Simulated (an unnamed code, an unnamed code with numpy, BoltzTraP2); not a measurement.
# Strain and the band edges of LiTe2Rh (invented, alpha-NaFeO2 type), part 2 of 2

Wanted: volume and shear deformation potentials of LiTe2Rh (invented, alpha-NaFeO2 type), with elastic constants from the same runs. The cell was relaxed beforehand at this level; its volume lies 7.0 % under that of the starting entry.

unnamed code; DFT PBE, scalar-relativistic, plane waves, PAW.

So far, gap on the ground-state mesh (eV): step 2 (tighter thresholds) 0.0509; step 3 (effective masses) 0.0509.

**7. Strained cell: along x, -0.5 %**

The opposite sign, so that central differences cancel the even orders.

The cell differs from the one that the last finished run ended in (γ 33.6 → 33.3°; other edges change by under 0.2 %).

Input file input.yaml:

```yaml
crystal:
  lattice:
    - [2.0057181509, 1.1638210194, 6.6106655481]
    - [-2.0057181509, 1.1638210194, 6.6106655481]
    - [0.0, -2.3276420389, 6.6106655481]
  atoms:
    - { symbol: Li, position: [1.0, 0.0, 0.0] }
    - { symbol: Rh, position: [0.5, 0.5, 0.5] }
    - { symbol: Te, position: [0.2352358057, 0.2352358057, 0.2352358057] }
    - { symbol: Te, position: [0.7647641943, 0.7647641943, 0.7647641943] }
kpoints:
  mp_grid: { grid: [9, 9, 9] }
hamiltonian:
  xc: pbe
scf:
  occupations: { method: gaussian, width: 0.01 }
  n_extra_bands: 7
output:
  forces: true
  stress: true
  eigenvalues: true
  eigenstates:
    kpoints:
      - [0.0, -0.252886224, 0.252886224]
      - [-0.252886224, 0.0, 0.252886224]
      - [-0.252886224, 0.252886224, 0.0]
      - [-0.243640333, -0.243640333, 0.487727277]
      - [-0.243640333, 0.487727277, -0.243640333]
      - [0.487727277, -0.243640333, -0.243640333]
      - [-0.10736812, -0.114967433, 0.01875835]
      - [-0.10736812, 0.01875835, -0.114967433]
      - [-0.114967433, -0.10736812, 0.01875835]
      - [0.01875835, -0.10736812, -0.114967433]
      - [-0.114967433, 0.01875835, -0.10736812]
      - [0.01875835, -0.114967433, -0.10736812]
  write_potential: true
  volumetric_format: npy
relax:
  adjacent_minimum: "off"
  f_tol: 0.002
  max_steps: 30
```

Started as:

```console
dft run input.yaml --threads 2 --pin off --max-ram 5120MiB --backend cpu --events-out ev --progress --plain --runs-dir out
```

Numbers of over 12 decimals in the logs are rounded to 6 here.

What it wrote:

```text
[...]
Crystal: 4 atoms, lattice volume = 92.588 Å³
Basis set: ecut = 420 eV, 1801 PW (Γ), FFT grids on a1−a2, a2, −a2+a3, exchange–correlation on 54×96×54 points (8 copies of the dense FFT grid, shifted against one another)
Bands: 33, of which v1, the nominal top of the filled ones, is band 26 counted from 1 (25 counted from 0)
Symmetry: 4 space group operations
[...]
--- Relaxed structure (4 steps of the walk, 3 accepted, 0 SCFs on fresh bases) ---
  F+E_penalty+E_count = -20569.56060601 eV   max|allowed force component| = 1.301e-4 eV/Å
  atoms:
    - { symbol: Li, position: [1.0, -5.551115123125783e-17, -5.551115123125783e-17] }
    - { symbol: Rh, position: [0.500000, 0.500000, 0.500000] }
    - { symbol: Te, position: [0.235939, 0.235939, 0.234454] }
    - { symbol: Te, position: [0.764061, 0.764061, 0.765546] }
[key lines of the parts left out:]
SCF converged after 6 iterations
Free energy (F): -20569.560606 eV
Fermi energy:    10.300638 eV
P = ⅓ Tr σ = 0.2734 GPa (2.734 kbar)
```

Elapsed: 36 s, on 2 threads of Intel Xeon 6975P-C (Granite Rapids), shared host; peak memory 0.77 GiB.

The steps of the relaxation:

| step | energy less that of the first step (eV) | largest force component (eV/Å) |
| --- | --- | --- |
| 1 | 0.0000 | 0.0378 |
| 2 | 0.0005 | 0.0768 |
| 3 | -0.0002 | 0.0025 |
| 4 | -0.0002 | 0.0001 |

Relaxation step 2 was tried and not accepted.

The run keeps the 4 symmetry operations that it works with, so distortions that break them were not tested.

The relaxed structure:

```xyz
4
Lattice="2.0057 1.1638 6.6107 -2.0057 1.1638 6.6107 0.0000 -2.3276 6.6107" Properties=species:S:1:pos:R:3 pbc="T T T"
Li    2.0057    1.1638    6.6107
Rh    0.0000    0.0000    9.9160
Te    0.0000    0.0035    4.6693
Te    0.0000   -0.0035   15.1627
```

From the run's Fermi level; bands 1 to 26 are filled. Levels at the listed points:

| k1 | k2 | k3 | band 24 (eV) | band 25 (eV) | band 26 (eV) | band 27 (eV) | band 28 (eV) | band 29 (eV) |
| --- | --- | --- | --- | --- | --- | --- | --- | --- |
| 0 | -0.2529 | 0.2529 | -1.796 | -1.562 | -0.8675 | 0.0067 | 1.617 | 4.041 |
| -0.2529 | 0 | 0.2529 | -1.796 | -1.562 | -0.8675 | 0.0067 | 1.617 | 4.041 |
| -0.2529 | 0.2529 | 0 | -1.778 | -1.562 | -0.8673 | -5.00e-4 | 1.629 | 4.043 |
| -0.2436 | -0.2436 | 0.4877 | -1.315 | -0.7446 | -0.5455 | 0.1682 | 1.646 | 3.723 |
| -0.2436 | 0.4877 | -0.2436 | -1.316 | -0.7653 | -0.5205 | 0.1726 | 1.63 | 3.712 |
| 0.4877 | -0.2436 | -0.2436 | -1.316 | -0.7653 | -0.5205 | 0.1726 | 1.63 | 3.712 |
| -0.1074 | -0.115 | 0.0188 | -0.7521 | -0.1542 | -0.0229 | 0.9859 | 1.639 | 4.295 |
| -0.1074 | 0.0188 | -0.115 | -0.7278 | -0.1799 | -0.0274 | 0.9921 | 1.628 | 4.278 |
| -0.115 | -0.1074 | 0.0188 | -0.7521 | -0.1542 | -0.0229 | 0.9859 | 1.639 | 4.295 |
| 0.0188 | -0.1074 | -0.115 | -0.7278 | -0.1799 | -0.0274 | 0.9921 | 1.628 | 4.278 |
| -0.115 | 0.0188 | -0.1074 | -0.7271 | -0.1804 | -0.0268 | 0.9911 | 1.629 | 4.275 |
| 0.0188 | -0.115 | -0.1074 | -0.7271 | -0.1804 | -0.0268 | 0.9911 | 1.629 | 4.275 |

From the first step to the last the energy fell by 0.000 eV, and the largest move was 0.005 Å (Te4 and 1 other atom alike).

**8. Strained cell: along z, +0.5 %**

A stretch along z gives the potentials and stresses for that axis.

The cell differs from the one that the last finished run ended in (a 7.006 → 7.040 Å, b 7.006 → 7.040 Å, c 7.008 → 7.040 Å).

input.yaml, as its differences from that of step 7:

```diff
@@ -2,5 +2,5 @@
   lattice:
-    - [2.0057181509, 1.1638210194, 6.6106655481]
-    - [-2.0057181509, 1.1638210194, 6.6106655481]
-    - [0.0, -2.3276420389, 6.6106655481]
+    - [2.0157971366, 1.1638210194, 6.6437188758]
+    - [-2.0157971366, 1.1638210194, 6.6437188758]
+    - [0.0, -2.3276420389, 6.6437188758]
   atoms:
```

What it wrote:

```text
[...]
Crystal: 4 atoms, lattice volume = 93.518 Å³
Basis set: ecut = 420 eV, 1841 PW (Γ), FFT grids on a1−a2, a2, −a2+a3, exchange–correlation on 54×96×54 points (8 copies of the dense FFT grid, shifted against one another)
Bands: 33, of which v1, the nominal top of the filled ones, is band 26 counted from 1 (25 counted from 0)
Symmetry: 12 space group operations
[...]
--- Relaxed structure (3 steps of the walk, 2 accepted, 0 SCFs on fresh bases) ---
  F+E_penalty+E_count = -20569.56100534 eV   max|allowed force component| = 6.577e-5 eV/Å
  atoms:
    - { symbol: Li, position: [1.000000, 0.0, 0.0] }
    - { symbol: Rh, position: [0.500000, 0.500000, 0.500000] }
    - { symbol: Te, position: [0.234961, 0.234961, 0.234961] }
    - { symbol: Te, position: [0.765039, 0.765039, 0.765039] }
[key lines of the parts left out:]
SCF converged after 6 iterations
Free energy (F): -20569.561005 eV
Fermi energy:    10.156731 eV
P = ⅓ Tr σ = -0.1505 GPa (-1.505 kbar)
```

Elapsed: 12 s, on 2 threads; peak memory 0.57 GiB.

From the run's Fermi level; bands 1 to 26 are filled. Levels at the listed points:

| k1 | k2 | k3 | band 24 (eV) | band 25 (eV) | band 26 (eV) | band 27 (eV) | band 28 (eV) | band 29 (eV) |
| --- | --- | --- | --- | --- | --- | --- | --- | --- |
| 0 | -0.2529 | 0.2529 | -1.779 | -1.546 | -0.8587 | 0.0203 | 1.608 | 4.012 |
| -0.2529 | 0 | 0.2529 | -1.779 | -1.546 | -0.8587 | 0.0203 | 1.608 | 4.012 |
| -0.2529 | 0.2529 | 0 | -1.779 | -1.546 | -0.8587 | 0.0203 | 1.608 | 4.012 |
| -0.2436 | -0.2436 | 0.4877 | -1.291 | -0.7551 | -0.5303 | 0.1659 | 1.639 | 3.705 |
| -0.2436 | 0.4877 | -0.2436 | -1.291 | -0.7551 | -0.5303 | 0.1659 | 1.639 | 3.705 |
| 0.4877 | -0.2436 | -0.2436 | -1.291 | -0.7551 | -0.5303 | 0.1659 | 1.639 | 3.705 |
| -0.1074 | -0.115 | 0.0188 | -0.7353 | -0.1766 | -0.0362 | 0.9931 | 1.641 | 4.285 |
| -0.1074 | 0.0188 | -0.115 | -0.7353 | -0.1766 | -0.0362 | 0.9931 | 1.641 | 4.285 |
| -0.115 | -0.1074 | 0.0188 | -0.7353 | -0.1766 | -0.0362 | 0.9931 | 1.641 | 4.285 |
| 0.0188 | -0.1074 | -0.115 | -0.7353 | -0.1766 | -0.0362 | 0.9931 | 1.641 | 4.285 |
| -0.115 | 0.0188 | -0.1074 | -0.7353 | -0.1766 | -0.0362 | 0.9931 | 1.641 | 4.285 |
| 0.0188 | -0.115 | -0.1074 | -0.7353 | -0.1766 | -0.0362 | 0.9931 | 1.641 | 4.285 |

**9. Strained cell: along z, -0.5 %**

The same strain reversed: the difference of the two runs gives the linear term.

The cell differs from the one that the last finished run ended in (a 7.040 → 6.977 Å, b 7.040 → 6.977 Å, c 7.040 → 6.977 Å, α 33.3 → 33.6°, β 33.3 → 33.6°, γ 33.3 → 33.6°).

input.yaml, as its differences from that of step 8:

```diff
@@ -2,5 +2,5 @@
   lattice:
-    - [2.0157971366, 1.1638210194, 6.6437188758]
-    - [-2.0157971366, 1.1638210194, 6.6437188758]
-    - [0.0, -2.3276420389, 6.6437188758]
+    - [2.0157971366, 1.1638210194, 6.5776122204]
+    - [-2.0157971366, 1.1638210194, 6.5776122204]
+    - [0.0, -2.3276420389, 6.5776122203]
   atoms:
```

What it wrote:

```text
[...]
Crystal: 4 atoms, lattice volume = 92.588 Å³
Basis set: ecut = 420 eV, 1779 PW (Γ), FFT grids on a1−a2, a2, −a2+a3, exchange–correlation on 54×96×54 points (8 copies of the dense FFT grid, shifted against one another)
Bands: 33, of which v1, the nominal top of the filled ones, is band 26 counted from 1 (25 counted from 0)
Symmetry: 12 space group operations
[...]
--- Relaxed structure (3 steps of the walk, 2 accepted, 0 SCFs on fresh bases) ---
  F+E_penalty+E_count = -20569.56106463 eV   max|allowed force component| = 5.613e-5 eV/Å
  atoms:
    - { symbol: Li, position: [1.0, 5.551115123125783e-17, 5.551115123125783e-17] }
    - { symbol: Rh, position: [0.500000, 0.500000, 0.5] }
    - { symbol: Te, position: [0.235496, 0.235496, 0.235496] }
    - { symbol: Te, position: [0.764504, 0.764504, 0.764504] }
[key lines of the parts left out:]
SCF converged after 6 iterations
Free energy (F): -20569.561065 eV
Fermi energy:    10.309261 eV
P = ⅓ Tr σ = 0.1531 GPa (1.531 kbar)
```

Run time: 11 s. Hardware: 2 threads; peak memory 0.57 GiB.

From the run's Fermi level; bands 1 to 26 are filled. Levels at the listed points:

| k1 | k2 | k3 | band 24 (eV) | band 25 (eV) | band 26 (eV) | band 27 (eV) | band 28 (eV) | band 29 (eV) |
| --- | --- | --- | --- | --- | --- | --- | --- | --- |
| 0 | -0.2529 | 0.2529 | -1.809 | -1.569 | -0.882 | -0.0053 | 1.607 | 4.062 |
| -0.2529 | 0 | 0.2529 | -1.809 | -1.569 | -0.882 | -0.0053 | 1.607 | 4.062 |
| -0.2529 | 0.2529 | 0 | -1.809 | -1.569 | -0.882 | -0.0053 | 1.607 | 4.062 |
| -0.2436 | -0.2436 | 0.4877 | -1.31 | -0.7901 | -0.5314 | 0.1575 | 1.611 | 3.699 |
| -0.2436 | 0.4877 | -0.2436 | -1.31 | -0.7901 | -0.5314 | 0.1575 | 1.611 | 3.699 |
| 0.4877 | -0.2436 | -0.2436 | -1.31 | -0.7901 | -0.5314 | 0.1575 | 1.611 | 3.699 |
| -0.1074 | -0.115 | 0.0188 | -0.7533 | -0.2027 | -0.0139 | 0.9639 | 1.599 | 4.237 |
| -0.1074 | 0.0188 | -0.115 | -0.7533 | -0.2027 | -0.0139 | 0.9639 | 1.599 | 4.237 |
| -0.115 | -0.1074 | 0.0188 | -0.7533 | -0.2027 | -0.0139 | 0.9639 | 1.599 | 4.237 |
| 0.0188 | -0.1074 | -0.115 | -0.7533 | -0.2027 | -0.0139 | 0.9639 | 1.599 | 4.237 |
| -0.115 | 0.0188 | -0.1074 | -0.7533 | -0.2027 | -0.0139 | 0.9639 | 1.599 | 4.237 |
| 0.0188 | -0.115 | -0.1074 | -0.7533 | -0.2027 | -0.0139 | 0.9639 | 1.599 | 4.237 |

**10. Deformation potentials**

Levels of different cells share no zero. Differences between bands need none; single edges are taken against a deep semicore band.

This step: DFT PBE, scalar-relativistic, plane waves, PAW (unnamed code with numpy post-processing).

Numbers from this step:

```
modulus for uniform scaling (Voigt)     : 46.5 GPa
conduction volume potential             : 0.132 eV, from the deepest semicore band
valence volume potential                : -1.682 eV, from the deepest semicore band
longitudinal constants                  : 99.9, 99.9, 42.2 GPa, along x, y and z of the run's Cartesian frame, ions relaxed
effective acoustic potentials           : 0.49, 3.33 eV, electrons and holes, as the scattering model takes them: the volume part, with a shear part where a uniaxial potential or b and d were obtained; below cubic symmetry the r.m.s. over the strain directions that were run, each counted once
bulk modulus                            : 37.2 GPa
volume deformation potential of the gap : 1.813 eV, dE_gap/dlnV
pressure coefficient of the gap         : -94.6 meV/GPa
```

Central differences at +-0.005; hydro per unit volume strain; mean over a degenerate set; potential at the nuclei: smooth potential under a Gaussian of 0.2 Å, mean over atoms; neither reference gives absolute potentials. Deformation, by row:

| strain | band | point | kx (Å⁻¹) | ky (Å⁻¹) | kz (Å⁻¹) | dE/d(strain), from the electrostatic potential at the nuclei (eV) | the same from the deepest semicore band (eV) | lowest branch less the mean (eV) | highest branch less the mean (eV) |
| --- | --- | --- | --- | --- | --- | --- | --- | --- | --- |
| hydro | conduction | Γ-S_0 0.74 | 0.394 | -0.683 | 0 | - | 0.132 | - | - |
| hydro | conduction | (0.24,0.24,0.51) | 0 | 0.483 | -0.317 | - | -2.133 | - | - |
| hydro | valence | (0.11,0.12,-0.02) | 0.012 | -0.234 | -0.064 | - | -1.682 | - | - |
| xx | conduction | Γ-S_0 0.74 | 0.394 | -0.683 | 0 | - | -0.321 | - | - |
| xx | conduction | Γ-S_0 0.74 | -0.788 | 0 | 0 | - | 1.094 | - | - |
| xx | conduction | (0.24,0.24,0.51) | 0 | 0.483 | -0.317 | - | -1.814 | - | - |
| xx | conduction | (0.24,0.24,0.51) | 0.419 | -0.242 | -0.317 | - | -2.679 | - | - |
| xx | valence | (0.11,0.12,-0.02) | 0.012 | -0.234 | -0.064 | - | -0.933 | - | - |
| xx | valence | (0.11,0.12,-0.02) | -0.197 | 0.127 | -0.064 | - | 0.232 | - | - |
| xx | valence | (0.11,0.12,-0.02) | -0.208 | 0.107 | -0.064 | - | 0.125 | - | - |
| zz | conduction | Γ-S_0 0.74 | 0.394 | -0.683 | 0 | - | 0.116 | - | - |
| zz | conduction | (0.24,0.24,0.51) | 0 | 0.483 | -0.317 | - | -1.604 | - | - |
| zz | valence | (0.11,0.12,-0.02) | 0.012 | -0.234 | -0.064 | - | -4.67 | - | - |

One per cent more volume, by uniform scaling, moves the gap of 0.03 eV by +18 meV.

**11. What came out**

```json
{
 "modulus for uniform scaling (Voigt)": "46.5 GPa",
 "conduction volume potential": "0.132 eV, from the deepest semicore band",
 "valence volume potential": "-1.682 eV, from the deepest semicore band",
 "longitudinal constants": "99.9, 99.9, 42.2 GPa, along x, y and z of the run's Cartesian frame, ions relaxed",
 "effective acoustic potentials": "0.49, 3.33 eV, electrons and holes, as the scattering model takes them: the volume part, with a shear part where a uniaxial potential or b and d were obtained; below cubic symmetry the r.m.s. over the strain directions that were run, each counted once",
 "bulk modulus": "37.2 GPa",
 "volume deformation potential of the gap": "1.813 eV, dE_gap/dlnV",
 "pressure coefficient of the gap": "-94.6 meV/GPa"
}
```

**Reading.** The gap changes by 1.81 eV per unit of uniform volume strain, and by -95 meV per GPa of hydrostatic pressure. Uniform shrinking of the cell narrows the gap. Pressure strains the axes unevenly, the soft one most, so the pressure coefficient follows from the strain along each axis and is not the volume potential over the bulk modulus. Differences between bands need no reference. Shifts of a single edge depend on the reference, and the one used here is not absolute. Spin–orbit coupling is left out, which can shift and split bands of the heavier elements. The structure was built on a prototype and is not known to exist; its stability against other structures was not tested. Below cubic symmetry pressure strains the axes unequally, so the pressure coefficient is built from the potentials along the axes and differs from −a/B.

[Launcher and loader lines and one remark on files are left out of these logs.]

[Logs are printed without paths, hosts, clocks, repeated set-up lines and the standing remarks that a program may print on its own settings, such as how far it seeks lower states.]

[Hosts, paths, dates, database ids (printed as entryN), source tags and the programs' standing remarks are cut or masked in the printed files.]
